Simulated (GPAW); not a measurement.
# HfS2 (1T monolayer): G0W0 with GPAW, start to end

Wanted: ground state, empty states, screening and self-energy for HfS2 (1T monolayer).

Method: LDA and many-body steps on it, plane waves, in GPAW 26.7.0.

## 1. Starting point

The cell holds 3 atoms: 1 Hf and 2 S. Cell: a = 4.079 Å, b = 4.079 Å, c = 14.300 Å, α = 90.0°, β = 90.0°, γ = 120.0°. Vacuum lies along c.

The start is a generated structure, not a measured one. Spin-orbit coupling is left out unless a step names it.

## 2. Relaxation

This step: GPAW 26.7.0; DFT, LDA, plane waves, PAW.

Gaps follow bond lengths, so the structure is brought to rest first.

run.py reads:

```python
import json
import numpy as np
from gpaw.mpi import world
from ase import Atoms
from ase.constraints import FixSymmetry
from ase.filters import FrechetCellFilter
from ase.optimize import BFGS
from gpaw import GPAW, PW, FermiDirac

atoms = Atoms(['Hf', 'S', 'S'],
    cell=[[4.0792851200, 0.0000000000, 0.0000000000],
      [-2.0396425600, 3.5327645432, 0.0000000000],
      [0.0000000000, 0.0000000000, 14.3000000000]],
    scaled_positions=[[0.0000000000, 0.0000000000, 0.5000000000],
      [0.3333333333, 0.6666666667, 0.6159138931],
      [0.6666666667, 0.3333333333, 0.3840861069]],
    pbc=(True, True, False))
atoms.set_constraint(FixSymmetry(atoms))
atoms.calc = GPAW(mode=PW(550),
    xc='LDA',
    kpts={'size': (9, 9, 1), 'gamma': True},
    occupations=FermiDirac(0.02),
    convergence={'density': 1e-5},
    txt='relax.txt')
steps = []
opt = BFGS(FrechetCellFilter(atoms, mask=[1, 1, 0, 0, 0, 1]), logfile='bfgs.log')
opt.attach(lambda: steps.append([atoms.get_potential_energy(), atoms.cell[:], atoms.positions.copy(), atoms.get_forces()]))
converged = opt.run(fmax=0.03, steps=50)
res = {'converged': bool(converged), 'steps': steps, 'cell': atoms.cell[:], 'frac': atoms.get_scaled_positions()}

if world.rank == 0:
    with open('result.json', 'w') as f:
        json.dump(res, f, default=lambda x: x.tolist())
```

Run with:

```console
$ mpirun -n 4 gpaw python run.py
```

Numbers of over 12 decimals in the logs are rounded to 6 here.

The log of the run:

```text
Step     Time          Energy          fmax
BFGS:    0       -19.619250        3.940558
BFGS:    1       -20.308281        3.614690
BFGS:    2       -22.059103        1.678376
[...]
BFGS:    9       -22.333632        0.033946
BFGS:   10       -22.333749        0.002954
```

Elapsed: 71 s, on 4 MPI ranks of Arm Neoverse V1, shared host; peak memory 1 GiB; 4.7 min of CPU time.

Step by step:

```csv
step,energy less that of the first step (eV),largest force (eV/Å)
1,0.0000,3.1057
2,-0.6890,2.8329
3,-2.4399,1.0845
4,-2.5708,1.4043
5,-2.6894,0.1269
6,-2.6943,0.2303
7,-2.7006,0.2982
8,-2.7083,0.2677
9,-2.7132,0.1219
10,-2.7144,0.0242
11,-2.7145,0.0007
```

The atoms that moved most (Å):

```csv
atom,dx,dy,dz,length
S2,0.000,0.000,-0.219,0.219
S3,0.000,0.000,0.219,0.219
```

The relaxed structure:

```xyz
3
Lattice="3.5649 0.0000 0.0000 -1.7825 3.0873 0.0000 0.0000 0.0000 14.3000" Properties=species:S:1:pos:R:3
Hf    0.0000    0.0000    7.1500
S     0.0000    2.0582    8.5891
S     1.7825    1.0291    5.7109
```

## 3. Ground state

The ground-state density comes first.

run.py reads:

```python
import json
import numpy as np
from gpaw.mpi import world
from ase import Atoms
from gpaw import GPAW, PW, FermiDirac

atoms = Atoms(['Hf', 'S', 'S'],
    cell=[[3.5649146584, 0.0000000000, 0.0000000000],
      [-1.7824573292, 3.0873066565, 0.0000000000],
      [0.0000000000, 0.0000000000, 14.3000000000]],
    scaled_positions=[[0.0000000000, 0.0000000000, 0.5000000000],
      [0.3333333333, 0.6666666667, 0.6006334634],
      [0.6666666667, 0.3333333333, 0.3993665366]],
    pbc=(True, True, False))
calc = GPAW(mode=PW(450),
    xc='LDA',
    kpts={'size': (12, 12, 1), 'gamma': True},
    occupations=FermiDirac(0.001),
    nbands=-7,
    convergence={'density': 1e-6, 'bands': -3},
    maxiter=100,
    txt='gs.txt')
atoms.calc = calc
res = {'energy': atoms.get_potential_energy()}
kpts = calc.get_ibz_k_points()
res['kpts'] = kpts
res['eigenvalues'] = [calc.get_eigenvalues(kpt=k) for k in range(len(kpts))]
res['n_electrons'] = calc.get_number_of_electrons()
calc.write('gs.gpw')

if world.rank == 0:
    with open('result.json', 'w') as f:
        json.dump(res, f, default=lambda x: x.tolist())
```

Run with:

```console
$ mpirun -n 4 gpaw python run.py
```

The log of the run:

```text
__  _  _
 | _ |_)|_||  |
 |__||  | ||/\| - 26.7.0

Input parameters:
  mode=PW(ecut=450.000000),
  convergence={'density': 1e-06, 'bands': -3},
  kpts=MonkhorstPack(size=(12, 12, 1), gamma=True),
  maxiter=100,
  nbands=-7,
  occupations=Occupations(name='fermi-dirac', width=0.001, fixmagmom=False),
  xc=XC(name='LDA')
  [... matrices ...]
Diagonalizing LCAO Hamiltonian
Converting LCAO to pw mode

         S

       Hf
            S

Atoms  # Å, Bohr magnetons
|   | symbol |         x |        y |        z |    initial magnetic moments |
| 0 |     Hf |  0.000000 | 0.000000 | 7.150000 | ( 0.0000,  0.0000,  0.0000) |
| 1 |      S | -0.000000 | 2.058204 | 8.589059 | ( 0.0000,  0.0000,  0.0000) |
| 2 |      S |  1.782457 | 1.029102 | 5.710941 | ( 0.0000,  0.0000,  0.0000) |

Unit cell  # Å
| periodic |         x |        y |         z |   lengths |     angles |
|      yes |  3.564915 | 0.000000 |  0.000000 |  3.564915 |  90.000000 |
|      yes | -1.782457 | 3.087307 |  0.000000 |  3.564915 |  90.000000 |
|       no |  0.000000 | 0.000000 | 14.300000 | 14.300000 | 120.000000 |

Number of symmetries: 12
Symmetry operations  # r_c * U_cc + t_c -> r_c
|    | kind |            matrix            |
|  0 |  σ   |  1, 1, 0,  0,-1, 0,  0, 0, 1 |
|  1 |  S6  |  1, 1, 0, -1, 0, 0,  0, 0,-1 |
|  2 |  E   |  1, 0, 0,  0, 1, 0,  0, 0, 1 |
|  3 |  C2  |  1, 0, 0, -1,-1, 0,  0, 0,-1 |
|  4 |  C2  |  0, 1, 0,  1, 0, 0,  0, 0,-1 |
|  5 |  C3  |  0, 1, 0, -1,-1, 0,  0, 0, 1 |
|  6 |  S6  |  0,-1, 0,  1, 1, 0,  0, 0,-1 |
|  7 |  σ   |  0,-1, 0, -1, 0, 0,  0, 0, 1 |
|  8 |  σ   | -1, 0, 0,  1, 1, 0,  0, 0, 1 |
|  9 |  i   | -1, 0, 0,  0,-1, 0,  0, 0,-1 |
| 10 |  C3  | -1,-1, 0,  1, 0, 0,  0, 0, 1 |
| 11 |  C2  | -1,-1, 0,  0, 1, 0,  0, 0,-1 |

BZ-sampling:
  Number of BZ points: 144
  Number of IBZ points: 19

  Monkhorst-Pack size: [12, 12, 1]
  Monkhorst-Pack shift: [0.041667, 0.041667, 0.0]

K-points  # in reciprocal-cell coordinates
|     |                                coordinates |     weight |
|   0 | ( -0.00000000,  -0.00000000,   0.00000000) | 0.00694444 |
|   1 | (  0.08333333,  -0.00000000,   0.00000000) | 0.04166667 |
|   2 | (  0.16666667,  -0.08333333,   0.00000000) | 0.04166667 |
|   3 | (  0.16666667,  -0.00000000,   0.00000000) | 0.04166667 |
|   4 | (  0.25000000,  -0.08333333,   0.00000000) | 0.08333333 |
|   5 | (  0.25000000,  -0.00000000,   0.00000000) | 0.04166667 |
|   6 | (  0.33333333,  -0.16666667,   0.00000000) | 0.04166667 |
|   7 | (  0.33333333,  -0.08333333,   0.00000000) | 0.08333333 |
|   8 | (  0.33333333,  -0.00000000,   0.00000000) | 0.04166667 |
|   9 | (  0.33333333,   0.33333333,   0.00000000) | 0.01388889 |
| ... |                                            |            |
|  18 | (  0.50000000,   0.50000000,   0.00000000) | 0.02083333 |

Plane wave coefficients: 3430
Cutoff: 450.000000 eV

Spin-components: 1 (collinear spins)
Bands:           19
Projectors:      16
Spin-degeneracy: 2
Datatype:        complex128

  Storage: CPU
  Wave functions: 19_759_696 bytes (4_939_924 per core)
  Projectors: 23_919_632 bytes (5_979_908 per core)
  [... matrices ...]
Parallelization:
  kpt:    4
  domain: 1
  band:   1

Density:
  Valence electrons: 24.0
  Components: 1
  Grid points: [18 18 70]
  Charge: 0.0  # |e|

Potential:
  Grid points: [18 18 70]

species:
  Hf:
    name:    Hafnium
    Z:       72.0
    valence: 12
    core:    60
    charge:  0.0  # [|e|]
    compensation charges:
      type: gauss
      rc: 0.41  # [Å]
      lmax: 2
    cutoffs:
      filter: 2.36  # [Å]
      core: 4.02  # [Å]
    projectors
    | kind |    occ | energy [eV] | rcut [Å] |
    |   5s |  2.000 |     -66.988 |    1.397 |
    |   6s |  2.000 |      -5.250 |    1.397 |
    |   5p |  6.000 |     -35.740 |    1.307 |
    |   6p |  0.000 |      -1.470 |    1.307 |
    |   5d |  2.000 |      -2.880 |    1.334 |
    |    d |        |      24.331 |    1.334 |

    Using partial waves for Hf as LCAO basis

  S:
    name:    Sulfur
    Z:       16.0
    valence: 6
    core:    10
    charge:  0.0  # [|e|]
    compensation charges:
      type: gauss
      rc: 0.24  # [Å]
      lmax: 2
    cutoffs:
      filter: 1.77  # [Å]
      core: 1.66  # [Å]
    projectors
    | kind |    occ | energy [eV] | rcut [Å] |
    |   3s |  2.000 |     -17.278 |    0.974 |
    |   3p |  4.000 |      -7.106 |    0.979 |
    |    s |        |       9.933 |    0.974 |
    |    p |        |      20.105 |    0.979 |
    |    d |        |       0.000 |    0.900 |

    Using partial waves for S as LCAO basis

Reference energy: -431290.496375  # eV

eigensolver:
  PPCG
  Converge bands: -3
  niter=2

density mixing:
  MSR1-Mixer
  Pratt-step length: 0.05
  Maximum mixing coefficient: 0.75
  Old densities: 10
  SVD Regularization: 0.005
  Good broyden scale: 1.0
  Trust region scale: 1.0
  Backstep threshold: 4.0
  History deletion threshold: 6.0
  Fourier metric: weight=20.0, sigma=0.015

occupation numbers:
  Fermi-Dirac:
    width: 0.0010  # eV

poisson solver:
  ecut: 3600.000000  # eV

xc functional:
  name: None

Initialization done in: 1.009 s

convergence criteria:
- Maximum integral of absolute [dens]ity change: 1e-06 electrons / valence electron
- Maximum [total energy] change in last 3 cyles: 0.0005 eV / valence electron
- Maximum integral of absolute [eigenst]ate change: 4e-08 eV^2 / valence electron
maximum number of iterations: 100

SCF iterations
|iter     |     time |      energy | eigst |  dens |
|iter:   1|  |  -23.101477 | +0.86 |       |
|iter:   2|  |  -22.949602 | -0.65 | -1.03 |
|iter:   3|  |  -22.362961 | -0.68 | -1.08 |
|iter:   4|  |  -22.336139 | -1.05 | -1.56 |
|iter:   5|  |  -22.324541 | -2.10 | -1.81 |
|iter:   6|  |  -22.323716 | -3.18 | -2.11 |
|iter:   7|  |  -22.323724c| -4.33 | -3.26 |
|iter:   8|  |  -22.323727c| -4.90 | -3.71 |
|iter:   9|  |  -22.323727c| -5.49 | -4.53 |
|iter:  10|  |  -22.323727c| -6.00 | -5.11 |
|iter:  11|  |  -22.323727c| -6.51 | -5.56 |
|iter:  12|  |  -22.323727c| -6.94 | -6.21c|
|iter:  13|  |  -22.323727c| -7.39 | -6.49c|
|iter:  14|  |  -22.323727c| -7.64c| -6.94c|

Converged in 14 steps
SCF loop duration: 7.997 s (0.571 s/step)
Energy contributions relative to reference atoms: (reference = -431290.496375)
  [... matrices ...]
Energy contributions:
  Kinetic:          23.862204
  Coulomb:         -25.614213
  Zero:             -0.356084
  External:          0.000000
  Xc:              -20.215634
  Entropy:          -0.000000
  Spinorbit:         0.000000
  ----------------------------
  Free energy:     -22.323727
  Extrapolated:    -22.323727

dipole moment: (-6.491035, -11.242802, -0.000057)  # |e|*Ang

Fermi level: -1.224
Eigenvalues  # (at kpt = [-0.000, -0.000, 0.000])
| band index |      eig [eV] | occ [0-2] |
|          0 |       -63.247 |     2.000 |
|        ... |               |           |
|          4 |       -14.641 |     2.000 |
|          5 |       -13.121 |     2.000 |
|          6 |        -5.926 |     2.000 |
|          7 |        -4.332 |     2.000 |
|          8 |        -4.332 |     2.000 |
|          9 |        -2.634 |     2.000 |
|         10 |        -1.554 |     2.000 |
|         11 |        -1.554 |     2.000 |
|         12 |         0.320 |     0.000 |
|         13 |         0.320 |     0.000 |
|         14 |         1.067 |     0.000 |
|         15 |         3.723 |     0.000 |
|         16 |         4.214 |     0.000 |
|         17 |         4.214 |     0.000 |
|         18 |         4.409 |     0.000 |

Gap: 1.002 eV
Transition (v -> c):
  (s=0, k=0, n=11, [-0.00, -0.00, 0.00]) -> (s=0, k=18, n=12, [0.50, 0.50, 0.00])
Direct/indirect transitions are different
Direct gap: 1.873 eV
Transition at: (s=0, k=0, n=11, [-0.00, -0.00, 0.00])
vacuum-level: 4.856  # V
# Writing to gs.gpw (mode='')
  [... matrices ...]
```

Wall time 11 s (4 MPI ranks); peak memory 0.71 GiB.

This step gave:

```yaml
total_energy: -22.32 eV
gap: 1.002 eV
k_of_the_valence_top: 0, 0, 0
k_of_the_conduction_bottom: 0.5, 0.5, 0
least_direct_gap: 1.873 eV
```

The gap is indirect, with the least direct gap 0.87 eV higher.

## 4. Empty states on the mesh, 9×9×1 mesh, 265 bands

The sums over transitions need many empty states on a uniform mesh; this step solves for them.

run.py reads:

```python
import json
import numpy as np
from gpaw.mpi import world
from gpaw import GPAW

calc = GPAW('gs.gpw').fixed_density(kpts={'size': (9, 9, 1), 'gamma': True},
    parallel={'domain': 1, 'band': 1},
    txt='nscf.txt')
calc.diagonalize_full_hamiltonian(nbands=265)
calc.write('full.gpw', mode='all')
res = {}
kpts = calc.get_ibz_k_points()
res['kpts'] = kpts
res['eigenvalues'] = [calc.get_eigenvalues(kpt=k) for k in range(len(kpts))]
res['n_electrons'] = calc.get_number_of_electrons()

if world.rank == 0:
    with open('result.json', 'w') as f:
        json.dump(res, f, default=lambda x: x.tolist())
```

Run with:

```console
$ mpirun -n 4 gpaw python run.py
```

The log of the run:

```text
Diagonalizing LCAO Hamiltonian
Converting LCAO to pw mode
convergence criteria:
- Maximum integral of absolute [eigenst]ate change: 4e-08 eV^2 / valence electron
maximum number of iterations: 100

SCF iterations
|iter     |     time |      energy | eigst |  dens |
|iter:   1|  |             | +0.68 |       |
|iter:   2|  |             | -0.59 |       |
|iter:   3|  |             | -1.63 |       |
[...]
|iter:  11|  |             | -6.45 |       |
|iter:  12|  |             | -7.07 |       |
|iter:  13|  |             | -7.50c|       |
SCF steps: 13
  __  _  _
 | _ |_)|_||  |
 |__||  | ||/\| - 26.7.0

Input parameters:
  mode=PW(ecut=450.000000),
  convergence={'density': 1e-06, 'bands': -3},
  gpts=array([18, 18, 70]),
  kpts=MonkhorstPack(size=(9, 9, 1), gamma=True),
  maxiter=100,
  nbands=19,
  occupations=Occupations(name='fermi-dirac', width=0.001, fixmagmom=False),
  parallel={'domain': 1, 'band': 1},
  xc=XC(name='LDA')
Matrix size: 3421x3421
# Writing to full.gpw (mode='all')
  [... matrices ...]

timing:  # [seconds]
  Total: 116.198  # ━━━━━━━━━━━━━━━━━━━━━━━━━━━━━━━━━━━━━━━━━━━━━━━━━━━━━━━━━
```

Wall time 2 min (4 MPI ranks); peak memory 4.5 GiB; 8.2 min of CPU time.

This step gave:

* gap: 1.023 eV
* k of the valence top: 0, 0, 0
* k of the conduction bottom: 0.4444, 0, 0
* least direct gap: 1.873 eV
* k points computed: 12
* lowest point of the top converged band, above the valence top: 75.4816 eV

On this mesh the gap is 1.023 eV.

(Part 1 of 2 ends here.)

[Paths, hosts, dates, memory and timing lines, banners, echoed tables and standing remarks are left out of the program output.]

[Logs are printed without paths, hosts, clocks, repeated set-up lines and the standing remarks that a program may print on its own settings, such as how far it seeks lower states.]

[Runs of the session that timed out or met a known fault of the program may be left out.]

[Hosts, paths, dates, database ids (printed as entryN), source tags and the programs' standing remarks are cut or masked in the printed files.]
